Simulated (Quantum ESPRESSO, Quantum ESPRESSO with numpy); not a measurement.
# Strain and the band edges of Cd2SeS (invented, CuAu-ordered zincblende type), part 2 of 2

Aim: how do the band edges of Cd2SeS (invented, CuAu-ordered zincblende type) move and split under small strains? The cell was relaxed beforehand at this level; its volume lies 3.3 % over that of the starting entry.

Quantum ESPRESSO 7.5; DFT PBE, scalar-relativistic, plane waves, GBRV ultrasoft pseudopotentials.

So far. Step 2 (Ground state): At this level the gap is 0.68 eV on the k-mesh of the self-consistent run, which can miss the band edges. Step 3 (Effective masses): The refined gap is 0.684 eV, within a few meV of the value on the ground-state mesh.

## (9) Strained cell: along x, +1 %

bands.in reads:

```
&CONTROL
  verbosity = 'high'
  calculation   = 'bands'
  prefix        = 'x'
  outdir        = './tmp'
  pseudo_dir    = './pseudo'
/
&SYSTEM
  nbnd = 26
  ibrav       = 0
  nat         = 4
  ntyp        = 3
  ecutwfc     = 40.0
  ecutrho     = 240.0
  occupations = 'fixed'
/
&ELECTRONS
  diago_full_acc = .true.
  diago_thr_init = 1.0d-9
  conv_thr         = 1.0d-10
  mixing_beta      = 0.7
  electron_maxstep = 100
/
ATOMIC_SPECIES
 S      32.0600  S.upf
 Se     78.9710  Se.upf
 Cd    112.4140  Cd.upf
CELL_PARAMETERS angstrom
     4.327280606    0.000000000    0.000000000
     0.000000000    4.284436244    0.000000000
     0.000000000    0.000000000    6.058350992
ATOMIC_POSITIONS crystal
 S      0.000000000   0.000000000  -0.000933586
 Se     0.500000000   0.500000000   0.498964263
 Cd     0.000000000   0.500000000   0.239070411
 Cd     0.500000000   0.000000000   0.762898912
K_POINTS crystal
 2
   0.000000000  0.000000000  0.000000000 1
   0.000000000  0.000000000  0.000000000 1
```

On the command line:

```sh
> OMP_NUM_THREADS=1 mpirun -n 4 pw.x -nk 4 -in bands.in > bands.out
```

The log of the run:

```text
[banner, memory and clock lines left out]
Program PWSCF v.7.5

     Atomic positions and unit cell read from directory:
     ./tmp/x.save/

     Message from routine setup:
     using ibrav=0 with symmetry is DISCOURAGED, use correct ibrav instead

     Message from routine divide_et_impera:
     suboptimal parallelization: some nodes have no k-points

     G-vector sticks info

     bravais-lattice index     =            0
     lattice parameter (alat)  =       8.1774  a.u.
     unit-cell volume          =     757.9835 (a.u.)^3
     number of atoms/cell      =            4
[...]
k = 0.0000 0.0000 0.0000 (  3255 PWs)   bands (ev):

    -7.4129  -6.9426  -2.8889  -2.8859  -2.8826  -2.7077  -2.6336  -2.6287
    -2.5330  -2.5323  -2.4685  -2.1720   0.9964   2.9838   3.0594   4.7493
     4.7642   4.8043   5.4472   8.1754   8.6852  10.9080  10.9687  11.0151
    13.6665  14.8005

          k = 0.0000 0.0000 0.0000 (  3255 PWs)   bands (ev):

    -7.4129  -6.9426  -2.8889  -2.8859  -2.8826  -2.7077  -2.6336  -2.6287
    -2.5330  -2.5323  -2.4685  -2.1720   0.9964   2.9838   3.0594   4.7493
     4.7642   4.8043   5.4472   8.1754   8.6852  10.9080  10.9687  11.0151
    13.6665  14.8005

     XML data file, pseudopotentials, collected wavefunctions
```

The job ended after 3.8 s (4 MPI ranks of AMD EPYC 9R14 (Zen 4), shared host; peak memory 0.14 GiB; 13 s of CPU time).

From the highest filled level of the list; bands 1 to 18 are filled. Levels at the listed points:

```tsv
k1	k2	k3	band 16 (eV)	band 17 (eV)	band 18 (eV)	band 19 (eV)	band 20 (eV)	band 21 (eV)
0	0	0	-0.055	-0.0401	0	0.6429	3.371	3.881
0	0	0	-0.055	-0.0401	0	0.6429	3.371	3.881
```

## (10) Ground state of the strained cell: along x, -1 %

The same strain reversed: the difference of the two runs gives the linear term.

The cell differs from the one that the last finished run ended in (a 4.327 → 4.242 Å).

relax.in reads:

```
&CONTROL
  calculation   = 'relax'
  prefix        = 'x'
  outdir        = './tmp'
  pseudo_dir    = './pseudo'
  tprnfor       = .true.
  tstress       = .true.
  forc_conv_thr = 1.5d-04
  etot_conv_thr = 1.0d-06
  nstep         = 40
/
&SYSTEM
  ibrav       = 0
  nat         = 4
  ntyp        = 3
  ecutwfc     = 40.0
  ecutrho     = 240.0
  occupations = 'fixed'
  nbnd        = 20
/
&ELECTRONS
  conv_thr         = 1.0d-10
  mixing_beta      = 0.7
  electron_maxstep = 100
/
&IONS
/
ATOMIC_SPECIES
 S      32.0600  S.upf
 Se     78.9710  Se.upf
 Cd    112.4140  Cd.upf
CELL_PARAMETERS angstrom
     4.241591882    0.000000000    0.000000000
     0.000000000    4.284436244    0.000000000
     0.000000000    0.000000000    6.058350992
ATOMIC_POSITIONS crystal
 S      0.000000000   0.000000000   0.000000000
 Se     0.500000000   0.500000000   0.500000000
 Cd     0.000000000   0.500000000   0.238029078
 Cd     0.500000000   0.000000000   0.761970922
K_POINTS automatic
 4 4 4 0 0 0
```

On the command line:

```sh
> OMP_NUM_THREADS=1 mpirun -n 4 pw.x -nk 4 -in relax.in > relax.out
```

The log of the run:

```text
[banner, memory and clock lines left out]
Program PWSCF v.7.5

     Message from routine setup:
     using ibrav=0 with symmetry is DISCOURAGED, use correct ibrav instead

     G-vector sticks info

     bravais-lattice index     =            0
     lattice parameter (alat)  =       8.0154  a.u.
     unit-cell volume          =     742.9740 (a.u.)^3
     number of atoms/cell      =            4
     number of atomic types    =            3
     number of electrons       =        36.00
[...]
bfgs converged in   6 scf cycles and   5 bfgs steps
     (criteria: energy <  1.0E-06 Ry, force <  1.5E-04 Ry/Bohr)

     End of BFGS Geometry Optimization

     Final energy             =    -297.3305597167 Ry

     File ./tmp/x.bfgs deleted, as requested
Begin final coordinates

ATOMIC_POSITIONS (crystal)
[...]
Cd               0.0000000000        0.5000000000        0.2369888335
Cd               0.5000000000        0.0000000000        0.7609119183
End final coordinates

     XML data file, charge density, pseudopotentials, collected wavefunctions
[key lines of the parts left out:]
!    total energy              =    -297.33055972 Ry
convergence has been achieved in   5 iterations
```

Run time: 42 s. Hardware: 4 MPI ranks; peak memory 0.14 GiB.

The steps of the relaxation:

```tsv
step	energy less that of the first step (eV)	largest force (eV/Å)
1	0.0000	0.0611
2	-0.0002	0.0492
3	-0.0005	0.0360
4	-0.0007	0.0178
5	-0.0007	0.0024
6	-0.0007	0.0019
```

The relaxed structure:

```
CELL_PARAMETERS angstrom
4.24159 0.00000 0.00000
0.00000 4.28444 0.00000
0.00000 0.00000 6.05835
ATOMIC_POSITIONS crystal
S 0.00000 0.00000 0.00101
Se 0.50000 0.50000 0.50109
Cd 0.00000 0.50000 0.23699
Cd 0.50000 0.00000 0.76091
```

From the first step to the last the energy fell by 0.001 eV, and the largest move was 0.007 Å (Se2).

## (11) Strained cell: along x, -1 %

Changes to bands.in since step 9:

```diff
@@ -28,3 +28,3 @@
 CELL_PARAMETERS angstrom
-     4.327280606    0.000000000    0.000000000
+     4.241591882    0.000000000    0.000000000
      0.000000000    4.284436244    0.000000000
@@ -32,6 +32,6 @@
 ATOMIC_POSITIONS crystal
- S      0.000000000   0.000000000  -0.000933586
- Se     0.500000000   0.500000000   0.498964263
- Cd     0.000000000   0.500000000   0.239070411
- Cd     0.500000000   0.000000000   0.762898912
+ S      0.000000000   0.000000000   0.001008595
+ Se     0.500000000   0.500000000   0.501090654
+ Cd     0.000000000   0.500000000   0.236988834
+ Cd     0.500000000   0.000000000   0.760911918
 K_POINTS crystal
```

On the command line:

```sh
> OMP_NUM_THREADS=1 mpirun -n 4 pw.x -nk 4 -in bands.in > bands.out
```

The log of the run:

```text
[banner, memory and clock lines left out]
Program PWSCF v.7.5

     Atomic positions and unit cell read from directory:
     ./tmp/x.save/

     Message from routine setup:
     using ibrav=0 with symmetry is DISCOURAGED, use correct ibrav instead

     Message from routine divide_et_impera:
     suboptimal parallelization: some nodes have no k-points

     G-vector sticks info

     bravais-lattice index     =            0
     lattice parameter (alat)  =       8.0154  a.u.
     unit-cell volume          =     742.9740 (a.u.)^3
     number of atoms/cell      =            4
[...]
k = 0.0000 0.0000 0.0000 (  3183 PWs)   bands (ev):

    -7.2824  -6.7958  -2.7110  -2.7086  -2.7064  -2.5203  -2.4393  -2.4353
    -2.3346  -2.3316  -2.2662  -1.9661   1.1110   3.1786   3.2578   4.9664
     5.0116   5.0541   5.7253   8.4026   9.0043  11.1437  11.2100  11.2555
    13.9255  15.1654

          k = 0.0000 0.0000 0.0000 (  3183 PWs)   bands (ev):

    -7.2824  -6.7958  -2.7110  -2.7086  -2.7064  -2.5203  -2.4393  -2.4353
    -2.3346  -2.3316  -2.2662  -1.9661   1.1110   3.1786   3.2578   4.9664
     5.0116   5.0541   5.7253   8.4026   9.0043  11.1437  11.2100  11.2555
    13.9255  15.1654

     XML data file, pseudopotentials, collected wavefunctions
```

Elapsed: 3.4 s, on 4 MPI ranks; peak memory 0.14 GiB.

From the highest filled level of the list; bands 1 to 18 are filled. Levels at the listed points:

```tsv
k1	k2	k3	band 16 (eV)	band 17 (eV)	band 18 (eV)	band 19 (eV)	band 20 (eV)	band 21 (eV)
0	0	0	-0.0877	-0.0425	0	0.6712	3.349	3.95
0	0	0	-0.0877	-0.0425	0	0.6712	3.349	3.95
```

## (12) Ground state of the strained cell: along z, +1 %

A stretch along z gives the potentials and stresses for that axis.

The cell differs from the one that the last finished run ended in (a 4.242 → 4.284 Å, c 6.058 → 6.119 Å).

Changes to relax.in since step 10:

```diff
@@ -32,5 +32,5 @@
 CELL_PARAMETERS angstrom
-     4.241591882    0.000000000    0.000000000
+     4.284436244    0.000000000    0.000000000
      0.000000000    4.284436244    0.000000000
-     0.000000000    0.000000000    6.058350992
+     0.000000000    0.000000000    6.118934502
 ATOMIC_POSITIONS crystal
```

On the command line:

```sh
> OMP_NUM_THREADS=1 mpirun -n 4 pw.x -nk 4 -in relax.in > relax.out
```

The log of the run:

```text
[banner, memory and clock lines left out]
Program PWSCF v.7.5

     Message from routine setup:
     using ibrav=0 with symmetry is DISCOURAGED, use correct ibrav instead

     G-vector sticks info

     bravais-lattice index     =            0
     lattice parameter (alat)  =       8.0964  a.u.
     unit-cell volume          =     757.9835 (a.u.)^3
     number of atoms/cell      =            4
     number of atomic types    =            3
     number of electrons       =        36.00
[...]
bfgs converged in   5 scf cycles and   4 bfgs steps
     (criteria: energy <  1.0E-06 Ry, force <  1.5E-04 Ry/Bohr)

     End of BFGS Geometry Optimization

     Final energy             =    -297.3309134435 Ry

     File ./tmp/x.bfgs deleted, as requested
Begin final coordinates

ATOMIC_POSITIONS (crystal)
[...]
Cd               0.0000000000        0.5000000000        0.2382407432
Cd               0.5000000000        0.0000000000        0.7617592568
End final coordinates

     XML data file, charge density, pseudopotentials, collected wavefunctions
[key lines of the parts left out:]
!    total energy              =    -297.33091344 Ry
convergence has been achieved in   7 iterations
```

The job ended after 24 s (4 MPI ranks; peak memory 0.14 GiB).

## (13) Strained cell: along z, +1 %

Changes to bands.in since step 11:

```diff
@@ -28,10 +28,10 @@
 CELL_PARAMETERS angstrom
-     4.241591882    0.000000000    0.000000000
+     4.284436244    0.000000000    0.000000000
      0.000000000    4.284436244    0.000000000
-     0.000000000    0.000000000    6.058350992
+     0.000000000    0.000000000    6.118934502
 ATOMIC_POSITIONS crystal
- S      0.000000000   0.000000000   0.001008595
- Se     0.500000000   0.500000000   0.501090654
- Cd     0.000000000   0.500000000   0.236988834
- Cd     0.500000000   0.000000000   0.760911918
+ S      0.000000000   0.000000000   0.000000000
+ Se     0.500000000   0.500000000   0.500000000
+ Cd     0.000000000   0.500000000   0.238240743
+ Cd     0.500000000   0.000000000   0.761759257
 K_POINTS crystal
```

On the command line:

```sh
> OMP_NUM_THREADS=1 mpirun -n 4 pw.x -nk 4 -in bands.in > bands.out
```

The log of the run:

```text
[banner, memory and clock lines left out]
Program PWSCF v.7.5

     Atomic positions and unit cell read from directory:
     ./tmp/x.save/

     Message from routine setup:
     using ibrav=0 with symmetry is DISCOURAGED, use correct ibrav instead

     Message from routine divide_et_impera:
     suboptimal parallelization: some nodes have no k-points

     G-vector sticks info

     bravais-lattice index     =            0
     lattice parameter (alat)  =       8.0964  a.u.
     unit-cell volume          =     757.9835 (a.u.)^3
     number of atoms/cell      =            4
[...]
k = 0.0000 0.0000 0.0000 (  3259 PWs)   bands (ev):

    -7.4122  -6.9473  -2.8877  -2.8853  -2.8853  -2.7030  -2.6307  -2.6307
    -2.5346  -2.5306  -2.4702  -2.1877   0.9428   3.0582   3.0582   4.7209
     4.8011   4.8011   5.4480   8.2168   8.7530  10.9599  10.9599  10.9705
    13.5787  14.8259

          k = 0.0000 0.0000 0.0000 (  3259 PWs)   bands (ev):

    -7.4122  -6.9473  -2.8877  -2.8853  -2.8853  -2.7030  -2.6307  -2.6307
    -2.5346  -2.5306  -2.4702  -2.1877   0.9428   3.0582   3.0582   4.7209
     4.8011   4.8011   5.4480   8.2168   8.7530  10.9599  10.9599  10.9705
    13.5787  14.8259

     XML data file, pseudopotentials, collected wavefunctions
```

It took 3.2 s on 4 MPI ranks; peak memory 0.14 GiB; 12 s of CPU time.

From the highest filled level of the list; bands 1 to 18 are filled. Levels at the listed points:

```tsv
k1	k2	k3	band 16 (eV)	band 17 (eV)	band 18 (eV)	band 19 (eV)	band 20 (eV)	band 21 (eV)
0	0	0	-0.0803	0	0	0.6468	3.416	3.952
0	0	0	-0.0803	0	0	0.6468	3.416	3.952
```

## (14) Ground state of the strained cell: along z, -1 %

The same strain reversed: the difference of the two runs gives the linear term.

The cell differs from the one that the last finished run ended in (c 6.119 → 5.998 Å).

Changes to relax.in since step 12:

```diff
@@ -34,3 +34,3 @@
      0.000000000    4.284436244    0.000000000
-     0.000000000    0.000000000    6.118934502
+     0.000000000    0.000000000    5.997767482
 ATOMIC_POSITIONS crystal
```

On the command line:

```sh
> OMP_NUM_THREADS=1 mpirun -n 4 pw.x -nk 4 -in relax.in > relax.out
```

The log of the run:

```text
[banner, memory and clock lines left out]
Program PWSCF v.7.5

     Message from routine setup:
     using ibrav=0 with symmetry is DISCOURAGED, use correct ibrav instead

     G-vector sticks info

     bravais-lattice index     =            0
     lattice parameter (alat)  =       8.0964  a.u.
     unit-cell volume          =     742.9740 (a.u.)^3
     number of atoms/cell      =            4
     number of atomic types    =            3
     number of electrons       =        36.00
[...]
bfgs converged in   4 scf cycles and   3 bfgs steps
     (criteria: energy <  1.0E-06 Ry, force <  1.5E-04 Ry/Bohr)

     End of BFGS Geometry Optimization

     Final energy             =    -297.3306805172 Ry

     File ./tmp/x.bfgs deleted, as requested
Begin final coordinates

ATOMIC_POSITIONS (crystal)
[...]
Cd               0.0000000000        0.5000000000        0.2379299632
Cd               0.5000000000        0.0000000000        0.7620700368
End final coordinates

     XML data file, charge density, pseudopotentials, collected wavefunctions
[key lines of the parts left out:]
!    total energy              =    -297.33068052 Ry
convergence has been achieved in   6 iterations
```

The job ended after 20 s (4 MPI ranks; peak memory 0.14 GiB; 80 s of CPU time).

## (15) Strained cell: along z, -1 %

Changes to bands.in since step 13:

```diff
@@ -30,3 +30,3 @@
      0.000000000    4.284436244    0.000000000
-     0.000000000    0.000000000    6.118934502
+     0.000000000    0.000000000    5.997767482
 ATOMIC_POSITIONS crystal
@@ -34,4 +34,4 @@
  Se     0.500000000   0.500000000   0.500000000
- Cd     0.000000000   0.500000000   0.238240743
- Cd     0.500000000   0.000000000   0.761759257
+ Cd     0.000000000   0.500000000   0.237929963
+ Cd     0.500000000   0.000000000   0.762070037
 K_POINTS crystal
```

On the command line:

```sh
> OMP_NUM_THREADS=1 mpirun -n 4 pw.x -nk 4 -in bands.in > bands.out
```

The log of the run:

```text
[banner, memory and clock lines left out]
Program PWSCF v.7.5

     Atomic positions and unit cell read from directory:
     ./tmp/x.save/

     Message from routine setup:
     using ibrav=0 with symmetry is DISCOURAGED, use correct ibrav instead

     Message from routine divide_et_impera:
     suboptimal parallelization: some nodes have no k-points

     G-vector sticks info

     bravais-lattice index     =            0
     lattice parameter (alat)  =       8.0964  a.u.
     unit-cell volume          =     742.9740 (a.u.)^3
     number of atoms/cell      =            4
[...]
k = 0.0000 0.0000 0.0000 (  3187 PWs)   bands (ev):

    -7.2834  -6.7908  -2.7109  -2.7109  -2.7035  -2.5249  -2.4379  -2.4379
    -2.3336  -2.3326  -2.2644  -1.9493   1.1667   3.1802   3.1802   4.9962
     5.0151   5.0151   5.7254   8.3813   8.9123  11.2004  11.2004  11.2074
    14.0168  15.1541

          k = 0.0000 0.0000 0.0000 (  3187 PWs)   bands (ev):

    -7.2834  -6.7908  -2.7109  -2.7109  -2.7035  -2.5249  -2.4379  -2.4379
    -2.3336  -2.3326  -2.2644  -1.9493   1.1667   3.1802   3.1802   4.9962
     5.0151   5.0151   5.7254   8.3813   8.9123  11.2004  11.2004  11.2074
    14.0168  15.1541

     XML data file, pseudopotentials, collected wavefunctions
```

Run time: 3.1 s. Hardware: 4 MPI ranks; peak memory 0.14 GiB.

From the highest filled level of the list; bands 1 to 18 are filled. Levels at the listed points:

```tsv
k1	k2	k3	band 16 (eV)	band 17 (eV)	band 18 (eV)	band 19 (eV)	band 20 (eV)	band 21 (eV)
0	0	0	-0.0189	0	0	0.7103	3.366	3.897
0	0	0	-0.0189	0	0	0.7103	3.366	3.897
```

## (16) Deformation potentials

Levels of different cells share no zero. Differences between bands need none; single edges are taken against the potential at the nuclei.

This step: DFT PBE, scalar-relativistic, plane waves, GBRV ultrasoft pseudopotentials (Quantum ESPRESSO with numpy post-processing).

Numbers from this step:

| Property | Result |
| --- | --- |
| modulus for uniform scaling (Voigt) | 50.2 GPa |
| conduction volume potential | -3.574 eV, from the electrostatic potential at the nuclei |
| valence volume potential | -1.527 eV, from the electrostatic potential at the nuclei |
| longitudinal constants | 77.2, 77.2, 61.8 GPa, along x, y and z of the run's Cartesian frame, ions relaxed |
| bulk modulus | 50.2 GPa |
| volume deformation potential of the gap | -2.047 eV, dE_gap/dlnV |
| pressure coefficient of the gap | 40.8 meV/GPa |

Central differences at +-0.01; hydro per unit volume strain; mean over a degenerate set; potential at the nuclei: smooth potential under a Gaussian of 0.2 Å, mean over atoms; neither reference gives absolute potentials; axial rows are left out, since a level close to the edge can cross it under strain. Deformation, by row:

```tsv
strain	band	point	kx (Å⁻¹)	ky (Å⁻¹)	kz (Å⁻¹)	dE/d(strain), from the electrostatic potential at the nuclei (eV)	the same from the deepest semicore band (eV)	lowest branch less the mean (eV)	highest branch less the mean (eV)
hydro	conduction	Γ	0	0	0	-3.574	-	-	-
hydro	valence	Γ	0	0	0	-1.527	-	0	0
```

One per cent more volume, by uniform scaling, moves the gap of 0.68 eV by -20 meV.

## (17) Outcome

| Item | Value |
| --- | --- |
| modulus for uniform scaling (Voigt) | 50.2 GPa |
| conduction volume potential | -3.574 eV, from the electrostatic potential at the nuclei |
| valence volume potential | -1.527 eV, from the electrostatic potential at the nuclei |
| longitudinal constants | 77.2, 77.2, 61.8 GPa, along x, y and z of the run's Cartesian frame, ions relaxed |
| bulk modulus | 50.2 GPa |
| volume deformation potential of the gap | -2.047 eV, dE_gap/dlnV |
| pressure coefficient of the gap | 40.8 meV/GPa |

What this shows: The gap changes by -2.05 eV per unit of uniform volume strain, and by 41 meV per GPa of hydrostatic pressure. Uniform shrinking of the cell opens the gap. Differences between bands need no reference. Shifts of a single edge depend on the reference, and the one used here is not absolute. Spin–orbit coupling is left out, which can shift and split bands of the heavier elements. The structure was built on a prototype and is not known to exist; its stability against other structures was not tested.

[Launcher and loader lines and one remark on files are left out of these logs.]

[Logs are printed without paths, hosts, clocks, repeated set-up lines and the standing remarks that a program may print on its own settings, such as how far it seeks lower states.]

[Hosts, paths, dates, database ids (printed as entryN), source tags and the programs' standing remarks are cut or masked in the printed files.]
